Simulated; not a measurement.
**Simulated STM of Au(111)-(2x1)-Sb, fcc site**

What would an STM show on Au(111)-(2x1)-Sb, fcc site at several biases?

Main program and level: unnamed code; plane-wave DFT, LDA, built-in PAW, in the first sound run; inputs show where later runs differ.

**1. The starting structure**

The cell holds 9 atoms: 8 Au and 1 Sb. Cell: a = 5.770 Å, b = 2.885 Å, c = 26.323 Å, α = 90.0°, β = 90.0°, γ = 60.0°. Vacuum lies along c.

**2. Relaxation**

The structure is relaxed first, because levels and dipoles at a surface follow the positions of the outer atoms.

Input file input.yaml:

```yaml
crystal:
  lattice:
    - [5.7699913345, 0.0, 0.0]
    - [1.4424978336, 2.4984795376, 0.0]
    - [0.0, 0.0, 26.3230030982]
  atoms:
    - { symbol: Au, position: [0.0, 0.0, 0.3229114842] }
    - { symbol: Au, position: [0.5, 0.0, 0.3229114842] }
    - { symbol: Au, position: [0.16666667, 0.33333333, 0.4123993398] }
    - { symbol: Au, position: [0.66666667, 0.33333333, 0.4123993398] }
    - { symbol: Au, position: [0.33333333, 0.66666667, 0.5018871953] }
    - { symbol: Au, position: [0.83333333, 0.66666667, 0.5018871953] }
    - { symbol: Au, position: [0.0, 0.0, 0.5913750508] }
    - { symbol: Au, position: [0.5, 0.0, 0.5913750508] }
    - { symbol: Sb, position: [0.1666666667, 0.3333333333, 0.6770885158] }
kpoints:
  mp_grid: { grid: [6, 11, 1] }
hamiltonian:
  xc: lda
scf:
  occupations: { method: fermi_dirac, width: 0.1 }
  convergence: { dr2_threshold: 1.0e-08 }
efield:
  axis: 3
  dipole_correction: true
  ramp_position: 0.97
  ramp_width: 0.06
relax:
  f_tol: 0.015
  max_steps: 90
  constraints: [{ sites: [0, 1, 2, 3] }]
output:
  write_potential: true
  write_density: true
  volumetric_format: npy
```

The run is started by

```
$ dft run input.yaml --threads 4 --pin off --max-ram 6144MiB --backend cpu --events-out ev --progress --plain --runs-dir out
```

Numbers of over 12 decimals in the logs are rounded to 6 here.

Output:

```text
Warning: crystal.symmetry: narrowed to the stabiliser of the k-point mesh — unitary ops 2 → 1; excluded 1 operation that carries a point of the 6×11×1 mesh (shift [0, 0, 0]) off the mesh (the run samples exactly the mesh kpoints.mp_grid names, as under crystal.symmetry.detect: false, and its converged state has the mesh's symmetry, not the crystal's; ε∞, the Born charges and the force constants of a linear response (`dielectric:` by the response, `phonons.method: dfpt`) are averaged over those of the crystal's operations that the state keeps within a tolerance, where `mesh_tensors`, `unaveraged_element` or `gamma_mean_max_change_ev_ang2` stands beside them; [rest of the remark cut]
Engine: dft, aarch64-unknown-linux-gnu
Pseudopotentials: kind: paw
Pseudopotential: Au, paw, valence charge 19, recommended cutoff 420 eV (normal), Au.paw
Pseudopotential: Sb, paw, valence charge 15, recommended cutoff 420 eV (normal), Sb.paw
Functional definition: SPW92
  exchange = slater_x
  correlation = pw_c
Crystal: 9 atoms, lattice volume = 379.478 Å³
Basis set: ecut = 420 eV, 7447 PW (Γ)
Bands: 101, of which v1, the nominal top of the filled ones, is band 84 counted from 1 (83 counted from 0)
Symmetry: 1 space group operations
k-points: 34 of 66 (time reversal used)
Non-local potential: Au, projectors of the file, l = 0: 3, l = 1: 2, l = 2: 2, l = 3: 1
Non-local potential: Sb, projectors of the file, l = 0: 2, l = 1: 2, l = 2: 2, l = 3: 2
PAW form: soft (Blöchl's): semilocal exchange-correlation on the pseudo side does not see the compensation charge
PAW frozen core: Au, regenerated for the run's functional, and the local potential with it (the file was generated under x = pbe(κ = 0.804, μ = 0.219515), c = pbe(β = 0.066725))
PAW frozen core: Sb, regenerated for the run's functional, and the local potential with it (the file was generated under x = pbe(κ = 0.804, μ = 0.219515), c = pbe(β = 0.066725))
PAW one-centre angular grid: Au, 590 points (default); XC on 64 Gauss nodes
PAW one-centre angular grid: Sb, 590 points (default); XC on 64 Gauss nodes
Initial density: superposition of atomic densities (neutral atoms: chi_scale 0, normalization atom), corrected by the library's trained network
Initial wavefunctions: pseudopotential atomic-orbital guess
Functional: x = slater, c = lda
SCF iter   1: F=—  HF=-109253.658168 eV  |F-HF|=—  |Δ(HF+E_count)|=         —  Δρ=6.00e-3  dr2=1.64e0  ethr=1.77e-3  p=0.042 e·Å  D=2.01e-2 V/Å  ΔV_dip=-0.53 eV  dr2_dipole=9.41e-1  V_vac-E_F(+/−)=4.38/4.91 eV  ⟨swp⟩=7.9  Hψ=14864  notcnv=0  defer=164
efield: sawtooth ramp at fractional position 0.9700 (set: `efield.ramp_position`, or a place that a band, a saddle search or an elastic batch's reference lends), width 0.0600; the density the first Hamiltonian is built on has a dipole p = 0.042 e·Å; the dipole correction subtracts the counter field D = 2.01e-2 V/Å, which shifts the + side's vacuum level by -0.53 eV against the − side's; the planar-averaged density in the ramp window peaks in size at 1.2e-5 e/Å³
preconditioner: auto → LDOS  [metal: Δε(μ)=0.034 eV  Ē_g=8.954 eV  σ=0.100 eV  W_gap=0.08  n_scr=70 (ndim 8)  ℏωp=18.4 eV  f_vac=0.537  D(μ)=3.25/eV (n_scr^D=10)  β→1.0]
SCF iter   2: F=—  HF=-109253.600818 eV  |F-HF|=—  |Δ(HF+E_count)|=   5.74e-2  Δρ=3.32e-3  dr2=5.75e-2  ethr=9.80e-4  p=0.100 e·Å  D=4.75e-2 V/Å  ΔV_dip=-1.25 eV  dr2_dipole=4.82e-3  V_vac-E_F(+/−)=4.32/5.57 eV  ⟨swp⟩=2.1  Hψ=4278  notcnv=0  defer=241
SCF iter   3: F=—  HF=-109253.591157 eV  |F-HF|=—  |Δ(HF+E_count)|=   9.66e-3  Δρ=1.14e-3  dr2=7.99e-3  ethr=3.44e-5  p=0.096 e·Å  D=4.59e-2 V/Å  ΔV_dip=-1.21 eV  dr2_dipole=9.31e-4  V_vac-E_F(+/−)=4.29/5.50 eV  ⟨swp⟩=2.7  Hψ=6599  notcnv=0  defer=241
SCF iter   4: F=—  HF=-109253.589378 eV  |F-HF|=—  |Δ(HF+E_count)|=   1.78e-3  Δρ=2.98e-4  dr2=6.54e-4  ethr=4.78e-6  p=0.100 e·Å  D=4.76e-2 V/Å  ΔV_dip=-1.25 eV  dr2_dipole=1.02e-4  V_vac-E_F(+/−)=4.29/5.55 eV  ⟨swp⟩=2.5  Hψ=6152  notcnv=0  defer=241
SCF iter   5: F=—  HF=-109253.589259 eV  |F-HF|=—  |Δ(HF+E_count)|=   1.19e-4  Δρ=5.78e-5  dr2=3.15e-5  ethr=3.92e-7  p=0.101 e·Å  D=4.81e-2 V/Å  ΔV_dip=-1.27 eV  dr2_dipole=1.29e-5  V_vac-E_F(+/−)=4.29/5.56 eV  ⟨swp⟩=2.6  Hψ=5415  notcnv=0  defer=241
SCF iter   6: F=—  HF=-109253.589264 eV  |F-HF|=—  |Δ(HF+E_count)|=   4.99e-6  Δρ=2.99e-5  dr2=5.34e-6  ethr=1.89e-8  p=0.101 e·Å  D=4.83e-2 V/Å  ΔV_dip=-1.27 eV  dr2_dipole=2.70e-7  V_vac-E_F(+/−)=4.29/5.56 eV  ⟨swp⟩=2.5  Hψ=5701  notcnv=0  defer=241
SCF iter   7: F=—  HF=-109253.589165 eV  |F-HF|=—  |Δ(HF+E_count)|=   9.89e-5  Δρ=7.72e-6  dr2=4.09e-7  ethr=3.20e-9  p=0.102 e·Å  D=4.85e-2 V/Å  ΔV_dip=-1.28 eV  dr2_dipole=5.31e-9  V_vac-E_F(+/−)=4.29/5.57 eV  ⟨swp⟩=2.4  Hψ=5863  notcnv=0  defer=234
SCF iter   8: F=—  HF=-109253.589165 eV  |F-HF|=—  |Δ(HF+E_count)|=   6.84e-9  Δρ=2.49e-6  dr2=5.17e-8  ethr=2.45e-10  p=0.102 e·Å  D=4.85e-2 V/Å  ΔV_dip=-1.28 eV  dr2_dipole=6.87e-10  V_vac-E_F(+/−)=4.29/5.57 eV  ⟨swp⟩=2.6  Hψ=5715  notcnv=0  defer=234
SCF iter   9: F=-109253.589165 eV  HF=-109253.589165 eV  |F-HF|=3.48e-9  |Δ(HF+E_count)|=   1.44e-8  Δρ=1.16e-6  dr2=5.82e-9  ethr=5.99e-12  p=0.102 e·Å  D=4.85e-2 V/Å  ΔV_dip=-1.28 eV  dr2_dipole=1.11e-10  V_vac-E_F(+/−)=4.29/5.57 eV  ⟨swp⟩=10.5  Hψ=24142  notcnv=0
SCF 1 converged in 9 iterations: F = -109253.589165 eV  dr2 = 5.82e-9
  greatest PAW one-centre occupation: 1.003 electrons in one spin orbital (limit 2), on the Au atom at site 5 (counted from 0), in its partial waves of l = 0
relax step   1: F+E_penalty+E_count = -109253.58916535 eV  Δ(F+E_penalty+E_count) = +0.000e0 eV  max|allowed force component| = 4.631e-1 eV/Å  Δτ_max = 0.0000 Å  (9 SCF iters, accepted)
Initial density: handed on by an earlier stage of this run
Initial wavefunctions: those handed on with the density
iter 1 solved again at ethr=4.36e-5 eV; its pass at ethr=3.10e-3 eV (dr2=7.29e-2 eV) is discarded
SCF iter   1: F=—  HF=-109253.676208 eV  |F-HF|=—  |Δ(HF+E_count)|=         —  Δρ=5.11e-3  dr2=7.44e-2  ethr=4.36e-5  p=0.102 e·Å  D=4.85e-2 V/Å  ΔV_dip=-1.28 eV  dr2_dipole=3.70e-5  V_vac-E_F(+/−)=4.26/5.54 eV  ⟨swp⟩=2.0  Hψ=14139  notcnv=0  defer=247
[...]
SCF iter   5: F=—  HF=-109253.668870 eV  |F-HF|=—  |Δ(HF+E_count)|=   1.42e-6  Δρ=1.66e-5  dr2=1.23e-6  ethr=8.95e-9  p=0.102 e·Å  D=4.88e-2 V/Å  ΔV_dip=-1.28 eV  dr2_dipole=3.45e-10  V_vac-E_F(+/−)=4.26/5.55 eV  ⟨swp⟩=2.3  Hψ=5806  notcnv=0  defer=249
SCF iter   6: F=—  HF=-109253.668772 eV  |F-HF|=—  |Δ(HF+E_count)|=   9.81e-5  Δρ=5.77e-6  dr2=1.92e-7  ethr=7.34e-10  p=0.102 e·Å  D=4.88e-2 V/Å  ΔV_dip=-1.28 eV  dr2_dipole=7.48e-10  V_vac-E_F(+/−)=4.26/5.55 eV  ⟨swp⟩=3.1  Hψ=6041  notcnv=0  defer=249
SCF iter   7: F=—  HF=-109253.668772 eV  |F-HF|=—  |Δ(HF+E_count)|=   7.27e-8  Δρ=2.02e-6  dr2=1.26e-8  ethr=1.15e-10  p=0.102 e·Å  D=4.88e-2 V/Å  ΔV_dip=-1.28 eV  dr2_dipole=3.01e-11  V_vac-E_F(+/−)=4.26/5.55 eV  ⟨swp⟩=2.2  Hψ=4855  notcnv=0  defer=249
SCF iter   8: F=-109253.668772 eV  HF=-109253.668772 eV  |F-HF|=0.00e0  |Δ(HF+E_count)|=   2.14e-8  Δρ=7.26e-7  dr2=2.53e-9  ethr=5.99e-12  p=0.102 e·Å  D=4.88e-2 V/Å  ΔV_dip=-1.28 eV  dr2_dipole=4.97e-12  V_vac-E_F(+/−)=4.26/5.55 eV  ⟨swp⟩=9.9  Hψ=23403  notcnv=0
SCF 3 converged in 8 iterations: F = -109253.668772 eV  dr2 = 2.53e-9
relax step   3: F+E_penalty+E_count = -109253.66877223 eV  Δ(F+E_penalty+E_count) = -1.481e-2 eV  max|allowed force component| = 9.727e-2 eV/Å  Δτ_max = 0.0557 Å  (8 SCF iters, accepted)
[...]
relax step   4: F+E_penalty+E_count = -109253.67185758 eV  Δ(F+E_penalty+E_count) = -3.085e-3 eV  max|allowed force component| = 2.526e-2 eV/Å  Δτ_max = 0.0674 Å  (8 SCF iters, accepted)
SCF iter   1: F=—  HF=-109253.672265 eV  |F-HF|=—  |Δ(HF+E_count)|=         —  Δρ=3.39e-4  dr2=2.76e-4  ethr=9.52e-7  p=0.103 e·Å  D=4.89e-2 V/Å  ΔV_dip=-1.29 eV  dr2_dipole=1.27e-7  V_vac-E_F(+/−)=4.26/5.55 eV  ⟨swp⟩=3.3  Hψ=9050  notcnv=0  defer=246
efield: sawtooth ramp at fractional position 0.9700 (set: `efield.ramp_position`, or a place that a band, a saddle search or an elastic batch's reference lends), width 0.0600; the density the first Hamiltonian is built on has a dipole p = 0.103 e·Å; the dipole correction subtracts the counter field D = 4.89e-2 V/Å, which shifts the + side's vacuum level by -1.29 eV against the − side's; the planar-averaged density in the ramp window peaks in size at 2.8e-6 e/Å³
preconditioner: auto → LDOS  [metal: Δε(μ)=0.018 eV  Ē_g=9.100 eV  σ=0.100 eV  W_gap=0.04  n_scr=70 (ndim 8)  ℏωp=18.4 eV  f_vac=0.542  D(μ)=3.08/eV (n_scr^D=10)  β→1.0]
SCF iter   2: F=—  HF=-109253.672229 eV  |F-HF|=—  |Δ(HF+E_count)|=   3.60e-5  Δρ=1.64e-4  dr2=1.55e-4  ethr=1.65e-7  p=0.103 e·Å  D=4.89e-2 V/Å  ΔV_dip=-1.29 eV  dr2_dipole=1.73e-6  V_vac-E_F(+/−)=4.26/5.55 eV  ⟨swp⟩=2.1  Hψ=6571  notcnv=0  defer=246
SCF iter   3: F=—  HF=-109253.672183 eV  |F-HF|=—  |Δ(HF+E_count)|=   4.55e-5  Δρ=3.14e-5  dr2=5.04e-6  ethr=9.31e-8  p=0.103 e·Å  D=4.89e-2 V/Å  ΔV_dip=-1.29 eV  dr2_dipole=1.30e-8  V_vac-E_F(+/−)=4.26/5.55 eV  ⟨swp⟩=2.8  Hψ=5898  notcnv=0  defer=246
SCF iter   4: F=—  HF=-109253.672071 eV  |F-HF|=—  |Δ(HF+E_count)|=   1.13e-4  Δρ=8.31e-6  dr2=5.14e-7  ethr=3.02e-9  p=0.103 e·Å  D=4.89e-2 V/Å  ΔV_dip=-1.29 eV  dr2_dipole=5.00e-9  V_vac-E_F(+/−)=4.26/5.55 eV  ⟨swp⟩=3.0  Hψ=7358  notcnv=0  defer=246
SCF iter   5: F=—  HF=-109253.672071 eV  |F-HF|=—  |Δ(HF+E_count)|=   1.05e-7  Δρ=2.65e-6  dr2=3.90e-8  ethr=3.08e-10  p=0.103 e·Å  D=4.89e-2 V/Å  ΔV_dip=-1.29 eV  dr2_dipole=1.60e-10  V_vac-E_F(+/−)=4.26/5.55 eV  ⟨swp⟩=2.3  Hψ=4945  notcnv=0  defer=246
SCF iter   6: F=-109253.672071 eV  HF=-109253.672071 eV  |F-HF|=2.76e-10  |Δ(HF+E_count)|=   3.74e-9  Δρ=8.67e-7  dr2=4.13e-9  ethr=5.99e-12  p=0.103 e·Å  D=4.89e-2 V/Å  ΔV_dip=-1.29 eV  dr2_dipole=1.40e-11  V_vac-E_F(+/−)=4.26/5.55 eV  ⟨swp⟩=10.7  Hψ=24517  notcnv=0
SCF 5 converged in 6 iterations: F = -109253.672071 eV  dr2 = 4.13e-9
relax step   5: F+E_penalty+E_count = -109253.67207060 eV  Δ(F+E_penalty+E_count) = -2.130e-4 eV  max|allowed force component| = 4.167e-3 eV/Å  Δτ_max = 0.0084 Å  (6 SCF iters, accepted)
NSCF: frozen V_eff on 34 k-points
the band table was solved once a step of the walk had ended and its energy, with any forces and stress, was formed, with the checks that follow a solve (18387 applications of the Hamiltonian). They found nothing against the state; the energy, forces and stress were not computed again (output.eigenvalues in the input reference)
WARN: The output density's exchange-correlation potential varies sharply where the density is thin. Do not read a vacuum level from v_tot or v_xc, or from such a field of the output density. On a cell that repeats whose density bears no net charge and no dipole along the vacuum's axis use v_es (v_loc + v_h of the components); under efield.dipole_correction with no amplitude use v_es + v_field, which holds any externa [...]
SCF converged after 6 iterations
Free energy (F): -109253.672071 eV
Harris-Foulkes:  -109253.672071 eV  (|F-HF|=2.76e-10)
Internal energy: -109253.569257 eV  (E = F + TS)
E sigma→0 (E₀):  -109253.620664 eV
Entropy (-TS):   -0.102814 eV (-11.424 meV/atom)
Fermi energy:    5.296897 eV
Dipole field:    D = 0.048943 V/Å  (p = 0.102639 e·Å, saw-weighted, corrected)
Work function:   Φ+ = 4.2583 eV   Φ− = 5.5466 eV
Levels:          The Fermi level and band energies are counted from a zero that moves with the ramp; work functions are not
--- Per-component energies (eV) ---
  E_band       = -4227.369462
  E_kinetic    = 5049.153737
  E_local      = -298618.416645  (includes V_loc(G=0)·N_el)
  E_nonlocal   = 1017.164794
  E_hartree    = 147024.006995
  E_xc         = -1950.178056
  E_vxc        = -2295.620810  (∫ρ·V_xc dr)
  E_paw        = -79814.532858  (= ΣΔE_a)
  E_vpaw       = -3432.961539  (= ΣTr[D̂ρ^β])
  E_aug_tail   = 0.010727  (compensation charges beyond the density's cutoff)
  E_efield     = 0.002512  (sawtooth field / dipole correction)
  E_vefield    = 5.286343  (∫n·V_field dr)
  E_ewald      = 118034.478972
  E_core_change = 4.740565  (= ΣΔE_core)
  E_smearing   = -0.102814  (= −TS)
  E_closure    = 0.000000  (closes the sum)
  Σ components = -109253.672071   (vs F -109253.672071, Δ=0.00e0)
--- Forces (eV/Å), atoms counted from 1 ---
  atom   1  Au    -0.01113306     0.00994279     0.11314307
  atom   2  Au     0.00445826    -0.00349470     0.14073800
  atom   3  Au    -0.05263136     0.03227753    -0.14151894
  atom   4  Au     0.05676230    -0.03780517    -0.11403048
  atom   5  Au     0.00350081    -0.00160465     0.00190586
  atom   6  Au     0.00021521    -0.00041514    -0.00110694
  atom   7  Au    -0.00052159     0.00015065     0.00416725
  atom   8  Au     0.00021550     0.00013179    -0.00158156
  atom   9  Sb    -0.00087598     0.00081832    -0.00149549
  max |Σ_I F_I| component: 2.21e-4 eV/Å
--- Band table (eV; the first three rows and the last of 34) ---
  k-point 0: bands = [... 80 lower, 3.5153, 3.8442, 4.0936, 4.6262, 5.1577, 5.7476, 6.2169, 6.6017, ... 13 higher]
  k-point 1: bands = [... 80 lower, 3.5270, 3.6954, 4.1723, 4.9827, 5.4080, 5.7750, 6.6548, 7.6369, ... 13 higher]
  k-point 2: bands = [... 80 lower, 3.5236, 4.2527, 4.5146, 5.1391, 5.8244, 6.5809, 7.2912, 7.8503, ... 13 higher]
  k-point 33: bands = [... 80 lower, 4.7478, 5.6228, 5.8204, 6.3005, 6.5583, 7.4856, 7.9582, 8.8366, ... 13 higher]
--- Relaxed structure (5 steps of the walk, 5 accepted, 0 SCFs on fresh bases) ---
  F+E_penalty+E_count = -109253.67207060 eV   max|allowed force component| = 4.167e-3 eV/Å
  atoms:
    - { symbol: Au, position: [0.0, 0.0, 0.3229114842] }
    - { symbol: Au, position: [0.5, 0, 0.3229114842] }
    - { symbol: Au, position: [0.166667, 0.333333, 0.4123993398] }
    - { symbol: Au, position: [0.66666667, 0.333333, 0.4123993398] }
    - { symbol: Au, position: [0.332265, 0.669366, 0.499454] }
    - { symbol: Au, position: [0.834362, 0.667030, 0.500807] }
    - { symbol: Au, position: [-0.010704, 0.013333, 0.590590] }
    - { symbol: Au, position: [0.509765, -0.00692248, 0.587559] }
    - { symbol: Sb, position: [0.211452, 0.291159, 0.671268] }
```

Wall time 5.1 min (4 threads of Arm Neoverse N1, shared host); peak memory 1.6 GiB.

The steps of the relaxation:

```tsv
step	energy less that of the first step (eV)	largest force component (eV/Å)
1	0.0000	0.4631
2	-0.0648	0.3071
3	-0.0796	0.0973
4	-0.0827	0.0253
5	-0.0829	0.0042
```

The atoms that moved most (Å):

```tsv
atom	dx	dy	dz	length
Sb9	0.198	-0.105	-0.153	0.271
Au8	0.046	-0.017	-0.100	0.112
Au5	-0.002	0.007	-0.064	0.064
Au7	-0.043	0.033	-0.021	0.058
Au6	0.006	0.001	-0.028	0.029
```

Numbers from this step:

* energy at zero smearing: -109253.6207 eV
* work function, upper face: 4.258 eV
* work function, lower face: 5.547 eV
* dipole along the normal: 0.1026 e·Å
* step between the vacuum levels: -1.288 eV

The relaxation took 5 steps and lowered the energy by 0.083 eV; the largest force on the free atoms ends at 0.0042 eV/Å.

The work function of the upper face is 4.26 eV.

(Part 1 of 4 ends here.)

[Logs are printed without paths, hosts, clocks, repeated set-up lines and the standing remarks that a program may print on its own settings, such as how far it seeks lower states.]

[Hosts, paths, dates, database ids (printed as entryN), source tags and the programs' standing remarks are cut or masked in the printed files.]
